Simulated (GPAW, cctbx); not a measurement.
# SrTl: deformation density and structure factors from DFT

Question: by how much does bonding change the X-ray structure factors of SrTl, how firmly does DFT give the change, and what does a routine refinement make of it?

The structure was built from the caesium chloride structure type, with a starting volume within about 10 % of a database entry's, and then relaxed; it need not be the stable form. All numbers below are calculated.

### 1. Find the equilibrium geometry

The density hangs on the geometry, so cell and atoms are relaxed first, with the symmetry held. The cutoff is set higher than for the density because stress converges slowly with plane waves.

Settings: GPAW 26.7.0, PBE, 570 eV, 5×5×5 k-points, Fermi–Dirac width 0.1 eV, BFGS to 0.03 eV/Å.

```text
cell
1.0
     4.155367558    0.000000000    0.000000000
     0.000000000    4.155367558    0.000000000
     0.000000000    0.000000000    4.155367558
Sr Tl
1 1
Direct
0.000000000 0.000000000 0.000000000
0.500000000 0.500000000 0.500000000
```

```console
$ OMP_NUM_THREADS=1 mpirun -n 4 gpaw python run.py > gpaw.log
```

```text
BFGS:    0       -5.054981        0.074631
BFGS:    1       -5.055192        0.066426
BFGS:    2       -5.055770        0.000555
cell  4.1353 4.1353 4.1353  90.00 90.00 90.00
volume 70.715 A^3, largest force 0.000 eV/A, largest stress 0.00 GPa
```

After 2 steps the volume has changed by -1.4 % and the energy by -0.001 eV; the largest stress left is 0.00 GPa. It took 10 s on 4 cores of Arm Neoverse V1 (shared host), peak memory 0.66 GiB.

Relaxed structure: Pm-3m (no. 221), a = 4.1353 Å, b = 4.1353 Å, c = 4.1353 Å, α = 90.00°, β = 90.00°, γ = 90.00°.

```csv
atom,mult.,x,y,z
Tl1,1,1/2,1/2,1/2
Sr1,1,0,0,0
```

### 2. Density and charge transfer

X-rays see the whole electron density, so the PAW density is rebuilt with its core regions. Subtracting spherical free atoms from the same code cancels the cores and leaves the deformation density Δρ, the part due to bonding.

Settings: PBE, 450 eV, 6×6×6 k-points, Fermi–Dirac width 0.1 eV; primitive cell of 2 atoms.

```console
$ OMP_NUM_THREADS=1 mpirun -n 4 gpaw python run.py > gpaw.log
```

```text
|iter:   1|       0s |   -5.126432 | -0.09 |       |
|iter:   2|       0s |   -5.122227 | -2.22 | -1.40 |
|iter:   3|       0s |   -5.032122 | -1.68 | -1.43 |
...
|iter:   7|       1s |   -5.035083c| -6.30 | -3.91 |
|iter:   8|       1s |   -5.035083c| -7.12 | -4.30c|
|iter:   9|       2s |   -5.035084c| -7.52c| -5.06c|
```

```text
grid (42, 42, 42)  electrons 119.000  moved by bonding 0.359 e
deformation density beyond 0.5 A of the nuclei: max 0.033, min -0.043 e/A^3
atom        x       y       z   Voronoi charge  moment
Tl1    0.5000  0.5000  0.5000     -0.160       0.00
Sr2    0.0000  0.0000  0.0000      0.160       0.00
mean inner potential of superposed free atoms 16.810 V
total magnetic moment 0.000 muB
```

Deformation density in a plane through the shortest contact of the Tl atom at the origin, in 0.01 e/Å³ (clipped at ±99); x from -1.6 to 5.2 Å, y from 2.4 down to -2.4 Å:

```text
  1   2   1   0  -1   0   1  -1  -2  -1   0   1   1   0  -2  -1
  2   2   1   1   0   0  -1  -1  -2  -2  -1   0   1   1   1   1
  2   2   2   1   1   1   0  -1  -1  -2  -1  -1   0   0   1   1
  1   2   1   1   1   1   1   0  -1  -2  -2  -1   0  -1   0   0
  1   1  -1  -3  -3  -1   1   1  -1  -1  -1   2   3   0  -1   0
  1   1  -3   0  -3  -3   1   1   0  -1   2  -5  -4   3  -1   0
  1   0  -3   .   .  -3   0   1   0   0   2   .   .   3   0   0
  1   1  -3  -3   0  -3   1   1   0   0   3  -5  -5   2  -1   0
  1   1  -1  -3  -3  -2   1   1   0  -1   0   3   2  -1  -1   0
  0   1   1   1   1   1   2   1   0   0  -1   0  -1  -2  -2  -1
 -1   0   1   1   1   2   2   2   1   1   0   0  -1  -2  -2  -1
 -2  -1   0   0   0   1   2   2   1   1   1   1   0  -1  -2  -2
 -1   1   0  -1   0   1   1   1  -1  -2   0   1   1   0  -2  -2
```

Atoms in or within 0.15 Å of the plane: Tl (0.0, 0.0), Sr (3.6, 0.0) Å. Dots mark points within about 0.45 Å of a nucleus; large values next to them are atomic features.

Tl gains most (-0.16 e) and Sr loses most (+0.16 e), as electronegativity suggests. Along the shortest contact from the Tl atom at the map's origin, Tl–Sr at 3.58 Å, Δρ is +0.01 e/Å³ at the midpoint and highest, +0.03, 2.87 Å from Tl (points within 0.5 Å of a nucleus left out): little piles up between the atoms. Point values carry grid noise of about 0.01 e/Å³. The run needed 9 iterations, 6.2 s.

### 3. From the density to structure factors

The Fourier components of Δρ, added to those of the free atoms, give the static X-ray structure factors; the Mott–Bethe relation turns them into the Fourier components V of the potential that fast electrons feel.

```text
static structure factors of the conventional cell: F in electrons, V (Mott-Bethe) in volts
   h  k  l      d  |F| table  |F| free   |F| DFT   change   |V| free  |V| DFT  change %
   0  1  0  4.1353    41.747    41.658    41.694    0.035     1.487    1.448     -2.6
   0  1  1  2.9241   102.456   102.435   102.358   -0.077     9.180    9.223      0.5
   1  1  1  2.3875    38.470    38.457    38.255   -0.202     1.678    1.753      4.5
   0  2  0  2.0677    93.673    93.627    93.564   -0.063     7.031    7.048      0.2
   0  2  1  1.8494    36.176    36.144    36.107   -0.037     1.520    1.528      0.5
   1  2  1  1.6882    87.272    87.242    87.240   -0.003     5.867    5.867      0.0
   0  2  2  1.4620    82.290    82.267    82.270    0.003     5.089    5.089     -0.0
   1  2  2  1.3784    32.855    32.810    32.857    0.046     1.255    1.249     -0.5
   0  3  0  1.3784    32.855    32.810    32.862    0.052     1.255    1.249     -0.5
   0  3  1  1.3077    78.252    78.227    78.219   -0.008     4.519    4.520      0.0
   1  3  1  1.2468    31.530    31.496    31.546    0.050     1.159    1.154     -0.4
   2  2  2  1.1938    74.875    74.843    74.848    0.004     4.079    4.078     -0.0
   0  3  2  1.1469    30.361    30.343    30.385    0.043     1.079    1.076     -0.3
   1  3  2  1.1052    71.980    71.942    71.943    0.001     3.726    3.726     -0.0
```

The largest X-ray change is -0.20 e on 111, 0.5 % of |F|. For electrons V goes as (Z − F)/g², so a change of F counts against Z − F, which is small at low angle and wherever the atoms' terms cancel: |V| of 111 moves by +4.5 % (1.68 to 1.75 V) against -0.5 % in |F|. The tabulated Hartree–Fock atoms differ from the free DFT atoms by up to 0.09 e, so the choice of reference atom matters too.

### 4. The functional ladder

The same geometry is run with other functionals, to see whether the bonding signal is larger than the spread between approximations. Free atoms are LDA for LDA and PBE otherwise; meta-GGAs and hybrids keep PBE cores. Any other changed setting is in the row's label.

```csv
run,ΔF 111 (e),ΔF 011 (e),ΔF 020 (e),q(Tl) (e),moved (e),time
PBE,-0.202,-0.077,-0.063,-0.160,0.359,6.2 s
LDA,-0.197,-0.073,-0.070,-0.165,0.355,5.3 s
revPBE,-0.206,-0.072,-0.054,-0.166,0.376,5.9 s
r2SCAN,-0.225,-0.072,-0.052,-0.222,0.421,14 s
PBE 300 eV,-0.207,-0.082,-0.067,-0.161,0.389,5 s
PBE 650 eV,-0.202,-0.076,-0.062,-0.160,0.369,6.7 s
PBE 2×2×2,-0.264,-0.097,-0.042,-0.245,0.453,4.6 s
PBE 150 eV (unsound),-0.279,-0.137,-0.171,-0.152,0.472,4.1 s
```

At the base's settings ΔF(111) spans -0.225 to -0.197 e, a spread of 14 % of the PBE value; over the three listed reflections the spread is at most 29 %, so the sign holds and the size hangs on the functional. The run marked unsound (cutoff far too low) misses ΔF(111) by 0.077 e. Times are from shared hosts.

### 5. What a spherical-atom refinement makes of it

Routine crystallography fits spherical atoms. To see the bias, intensities are simulated from tabulated atoms plus the DFT change ΔF, so that bonding alone can misfit (4624 reflections of the full sphere, merged to the counts below, to 0.4 Å, 0.5 % proportional noise plus counting noise, assumed isotropic U as listed, Δρ smeared by the mean U) and refined with cctbx over different ranges.

```
                    range  data      R1  GooF  U Tl1 (true 0.0025)  U Sr1 (true 0.0034)  largest shift (Å)  Δρ max, min (e/Å³)
                 all data   154  0.0013  1.00               0.0025               0.0034             0.0000         0.15, -0.18
 low resolution, d > 0.84    24  0.0014  1.20               0.0025               0.0035             0.0000         0.05, -0.10
     high order, d < 0.75   121  0.0013  0.96               0.0025               0.0034             0.0000         0.16, -0.15
occupancies free, d > 0.7    38  0.0012  1.06               0.0025               0.0034             0.0000         0.06, -0.12
```

With all data GooF is 1.00, so at this noise the bonding hardly shows; the top residual peak, near noise level, lies 0.96 Å from Sr and 3.13 Å from Tl. No U is off by more than 3 s.u. at low resolution. Symmetry fixes every coordinate, so the shifts are zero by construction. With Tl1 held at 1 and the scale free, the other occupancies refine to Sr1 0.998(0.001), within three s.u. of full.

### 6. Answer

Bonding moves 0.36 e in the primitive cell of SrTl and changes the structure factors of the conventional cell in the table above by at most 0.20 e (111, 0.5 %). The shortest bond, Tl–Sr, has Δρ = +0.01 e/Å³ at its midpoint. At the base's settings ΔF(111) spans -0.225 to -0.197 e, a spread of 14 % of the PBE value; over the three listed reflections the spread is at most 29 %, so the sign holds and the size hangs on the functional. With all data GooF is 1.00, so at this noise the bonding hardly shows. Limits: static density, frozen cores, no spin–orbit coupling.

[Outputs are excerpts: Python notices, other lines and further rows are left out; steps that failed or that the build refused (PBEsol, TPSS) are not shown.]

[Logs are printed without paths, hosts, clocks, repeated set-up lines and the standing remarks that a program may print on its own settings, such as how far it seeks lower states.]
